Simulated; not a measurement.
# Band gap of Te2Pd (1T monolayer) from density functionals to GW, part 2 of 2

Wanted: a ladder of band gaps for Te2Pd (1T monolayer), from density functionals to G0W0.

Density functionals, hybrids and G0W0, plane waves, PAW. Known limits of the many-body steps: finite bands, screening cutoff and k mesh; no spin-orbit coupling in G0W0; band order with spin-orbit coupling not checked; no spin polarisation; screening cutoff under 40 eV in some runs; crude mesh.

So far. Step 5 (PBE0 on the 3×3×1 mesh): Over mesh and listed points the gap is 1.027 eV, from k = Γ to k = (0.200, 0.000, 0.000). The least direct gap found is 1.153 eV, at k = (0.200, 0.000, 0.000). On the 3×3×1 mesh alone the same run gives 1.623 eV, so that mesh misses an edge of PBE0: 1.623 − 1.027 = +0.596 eV. PBE0 against HSE06: 1.027 − 0.574 = +0.453 eV, with the same mesh, files and cutoff, and both edges at the same k points.

In doubt: masses and optical values from hybrid runs of this build are listed as unsure, which bears on the screening that GW takes from such a start.

## (7) G0W0@HSE06, 6×6×1 mesh, 241 empty bands, screening to 42 eV

This step: G0W0 on HSE06, plane waves, PAW.

Input file input.yaml:

```yaml
crystal:
  lattice:
    - [3.9710432562, 0.0, 0.0]
    - [-1.9855216281, 3.4390243394, 0.0]
    - [0.0, 0.0, 28.6]
  atoms:
    - { symbol: Pd, position: [0.0, 0.0, 0.5] }
    - { symbol: Te, position: [0.3333333333, 0.6666666667, 0.5475690904] }
    - { symbol: Te, position: [0.6666666667, 0.3333333333, 0.4524309096] }
  periodic: [true, true, false]
kpoints:
  mp_grid: { grid: [6, 6, 1] }
hamiltonian:
  xc: hse06
scf:
  occupations: { method: fixed }
gw:
  n_empty_bands: 241
  ecut_chi: 42.0
  qp_bands: [v2, c2]
  qp_kpoints: band_edges
  screening: { model: contour_deformation }
```

Started as:

```console
dft run input.yaml --threads 4 --pin off --max-ram 13824MiB --backend cpu --events-out ev --progress --plain --runs-dir out
```

Numbers of over 12 decimals in the logs are rounded to 6 here.

What it wrote:

```text
[...]
Crystal: 3 atoms, lattice volume = 390.576 Å³
Basis set: ecut = 420 eV, 7715 PW (Γ)
Bands: 30, of which v1, the nominal top of the filled ones, is band 25 counted from 1 (24 counted from 0)
Symmetry: 12 space group operations
[...]
k-points: 7 of 36
[...]
SCF iter   1: F=—  HF=-20933.442816 eV  |F-HF|=—  |Δ(HF+E_count)|=         —  Δρ=2.74e-3  dr2=4.29e-2  ethr=1.77e-3  ⟨swp⟩=15.6  Hψ=1054  notcnv=0
[...]
2    24     -6.6102   -17.5270     1.8251   -16.0995  0.6909    -6.2198    -6.2126  root
     2    25     -6.1652   -16.3239     1.4077   -15.2085  0.6726    -5.8772    -5.8729  root
[...]
6    24     -7.5502   -22.4297     3.0756   -19.9679  0.6543    -6.9620    -6.9364  root
     6    25     -7.5502   -22.4297     3.0756   -19.9679  0.6543    -6.9620    -6.9364  root
     6    26     -3.9194   -14.0080    -2.4491   -16.9790  0.6883    -3.3741    -3.3976  root
     6    27     -3.9194   -14.0080    -2.4491   -16.9790  0.6883    -3.3741    -3.3976  root
[key lines of the parts left out:]
Free energy (F): -20944.850281 eV
Fermi energy:    -4.870579 eV
```

It took 6.7 min on 4 threads of Arm Neoverse V1, shared host; peak memory 5.9 GiB.

This step gave:

```
bands summed                                    : 266
plane waves in the screening matrix             : 235
G0W0 gap over the corrected points              : 1.079 eV
k of the valence top                            : 0, 0, 0
k of the conduction bottom                      : 0, 0.1667, 0
starting gap on the mesh                        : 0.7788 eV
Z at the valence top                            : 0.7025
Z at the conduction bottom                      : 0.7012
least direct G0W0 gap over the corrected points : 1.554 eV
```

Over all 7 irreducible mesh points the G0W0 gap is 1.079 eV, from k = Γ to k = (0.000, 0.167, 0.000). The HSE06 gap of this run on the mesh is 0.779 eV. The two states that bound the G0W0 gap lie that far apart at the start, so the correction of the gap is 1.079 − 0.779 = +0.300 eV. G0W0@HSE06 against G0W0@PBEsol with 266 bands (a further run, in the table below): 1.079 − 0.794 = +0.285 eV, with the same mesh, files and cutoffs, and both edges at the same k points. The program marks 2 of the 28 corrected levels as in doubt (Σc rises), neither edge state among them.

## (8) Gap and time by level

Each gap is the least one over the points named; times are wall times on shared hosts, not benchmarks. A G0W0 time includes the run's own self-consistent start. Runs with listed points see these and the mesh alone, so an edge that moves elsewhere is missed. Rows marked * are further runs, not shown as steps, whose inputs differ from the G0W0 step on the same start in the columns given; solver thresholds can differ too.

```csv
level,mesh,"files, cutoff","bands summed, screening",points,gap (eV),valence top,conduction bottom,least direct gap (eV),time
PBEsol,6×6×1,"soft_2 PAW, 420 eV",-,mesh and path,0.253,Γ,"(0.200, 0.000, 0.000)",0.556,3.7 s
PBEsol+SOC,6×6×1,"soft_2 PAW, 420 eV",-,mesh and path,none,-,-,0.466,42 s
HSE06,3×3×1,"soft_2 PAW, 420 eV",-,mesh and listed points,0.574,Γ,"(0.200, 0.000, 0.000)",0.855,41 s
PBE0,3×3×1,"soft_2 PAW, 420 eV",-,mesh and listed points,1.027,Γ,"(0.200, 0.000, 0.000)",1.153,43 s
G0W0@PBEsol*,6×6×1,"soft_2 PAW, 420 eV","110, 21 eV",6 of 7 irreducible mesh points,0.612,Γ,"(0.000, 0.167, 0.000)",1.126,21 s
G0W0@PBEsol*,6×6×1,"soft_2 PAW, 420 eV","266, 42 eV",6 of 7 irreducible mesh points,0.794,Γ,"(0.000, 0.167, 0.000)",1.247,56 s
G0W0@PBEsol,6×6×1,"soft_2 PAW, 420 eV","544, 70 eV",6 of 7 irreducible mesh points,0.875,Γ,"(0.000, 0.167, 0.000)",1.276,3.7 min
G0W0@PBEsol*,6×6×1,"soft_2 PAW, 420 eV","979, 105 eV",6 of 7 irreducible mesh points,0.908,Γ,"(0.000, 0.167, 0.000)",1.273,14 min
G0W0@PBEsol*,9×9×1,"soft_2 PAW, 420 eV","266, 42 eV",10 of 12 irreducible mesh points,0.549,Γ,"(0.000, 0.222, 0.000)",1.044,3.5 min
G0W0@PBEsol*,3×3×1,"soft_2 PAW, 420 eV","266, 42 eV",all 3 irreducible mesh points,1.138,Γ,"(0.333, 0.333, 0.000)",2.508,14 s
G0W0@HSE06,6×6×1,"soft_2 PAW, 420 eV","266, 42 eV",all 7 irreducible mesh points,1.079,Γ,"(0.000, 0.167, 0.000)",1.554,6.7 min
```

## (9) What came out

* PBEsol, over mesh and path: 0.253 eV
* PBEsol+SOC, over mesh and path: none
* HSE06, over mesh and listed points: 0.574 eV
* PBE0, over mesh and listed points: 1.027 eV
* G0W0@PBEsol (544 bands, 6×6×1), over 6 of 7 irreducible mesh points: 0.875 eV
* G0W0@HSE06, over all 7 irreducible mesh points: 1.079 eV
* known limits: finite bands, screening cutoff and k mesh; no spin-orbit coupling in G0W0; band order with spin-orbit coupling not checked; no spin polarisation; screening cutoff under 40 eV in some runs; crude mesh

The rows run from 0.253 eV (PBEsol) to 1.138 eV (G0W0@PBEsol (266 bands, 3×3×1)). They differ in mesh, bands and screening cutoff of G0W0 and the points over which the gap was sought as well as in level, so only pairs that share these are like for like. PBE0 against HSE06: 1.027 − 0.574 = +0.453 eV, with the same mesh, files and cutoff, and both edges at the same k points. G0W0@HSE06 against G0W0@PBEsol with 266 bands: 1.079 − 0.794 = +0.285 eV, with the same mesh, files and cutoffs, and both edges at the same k points. G0W0@PBEsol (544 bands, 6×6×1) moves the gap of its own start on the mesh by 0.875 − 0.472 = +0.403 eV, between the same two levels. Over mesh and path, PBEsol puts the conduction bottom at k = (0.200, 0.000, 0.000), where no G0W0 correction was computed. The G0W0 gap over the whole zone is therefore not known from this run; at its settings it can only be equal to or under the 0.875 eV found, and no correction is carried over from another point. For the start itself the gap is 0.253 eV over mesh and path and 0.472 eV on the mesh of the G0W0 run, in runs that differ in occupations. G0W0@HSE06 moves the gap of its own start on the mesh by 1.079 − 0.779 = +0.300 eV, between the same two levels. Over mesh and listed points, HSE06 puts the conduction bottom at k = (0.200, 0.000, 0.000), where no G0W0 correction was computed. The G0W0 gap over the whole zone is therefore not known from this run; at its settings it can only be equal to or under the 1.079 eV found, and no correction is carried over from another point. For the start itself the gap is 0.574 eV over mesh and listed points and 0.779 eV on the mesh of the G0W0 run, in runs that differ in mesh (3×3×1 and 6×6×1). What spin-orbit coupling does to the G0W0 levels was not computed, so no sum with the G0W0 gap is formed. For G0W0@PBEsol: from 110 bands and 21 eV to 979 bands and 105 eV the gap moves by 0.908 − 0.612 = +0.296 eV (rung by rung 0.612, 0.794, 0.875, 0.908 eV); bands and screening cutoff rise together, so their parts are not told apart. A line in one over the bands through the two highest rungs gives 0.908 + (0.908 − 0.875) × 544 / (979 − 544) = 0.949 eV, and through the pair below 0.875 + (0.875 − 0.794) × 266 / (544 − 266) = 0.953 eV. The two agree within 0.03 eV and the same two states bound the gap in each rung, so 0.949 eV is taken as an estimate of the limit on this mesh. The other G0W0 rows are shown at one basis each (266 bands), so their distance from the limit is not known here. With the 9×9×1 mesh in place of the 6×6×1 mesh and all else as in the G0W0@PBEsol row with 266 bands, the gap differs by 0.549 − 0.794 = −0.245 eV, and that of the start by 0.234 − 0.472 = −0.238 eV; an edge lies at another k point, so this need not be the shift of one pair of states. With the 3×3×1 mesh in place of the 6×6×1 mesh and all else as in the G0W0@PBEsol row with 266 bands, the gap differs by 1.138 − 0.794 = +0.344 eV, and that of the start by 0.543 − 0.472 = +0.071 eV; an edge lies at another k point, so this need not be the shift of one pair of states. For G0W0@PBEsol (544 bands, 6×6×1): the program marks 1 of the 24 corrected levels as in doubt (Σc rises), neither edge state among them. For G0W0@HSE06: the program marks 2 of the 28 corrected levels as in doubt (Σc rises), neither edge state among them. The G0W0 runs are scalar-relativistic. With heavy atoms and a narrow start gap, spin-orbit coupling can change the order of the bands at the edges; the order was not checked, and the scalar-relativistic G0W0 gap may be a model value. The runs have no spin polarisation, and the cell holds Pd; whether a magnetic state lies lower is not shown here. Where d states form a band edge, one-shot GW is known to depend on its start; the orbital character of the edges was not analysed here. G0W0 is shown with one set of atomic data (soft_2 PAW), so the error from the files is not known here. A screening cutoff under 40 eV is crude: G0W0@PBEsol with 110 bands at 21 eV. The 3×3×1 mesh is crude for this cell: the images of its supercell lie only 12 Å apart.

[Paths, hosts, dates, memory and timing lines, banners, echoed tables and standing remarks are left out of the program output.]

[Logs are printed without paths, hosts, clocks, repeated set-up lines and the standing remarks that a program may print on its own settings, such as how far it seeks lower states.]

[Runs of the session that timed out or met a known fault of the program may be left out.]

[Cells called generated may have been cut or substituted from an entry of the Crystallography Open Database or the Materials Project.]

[Hosts, paths, dates, database ids (printed as entryN), source tags and the programs' standing remarks are cut or masked in the printed files.]
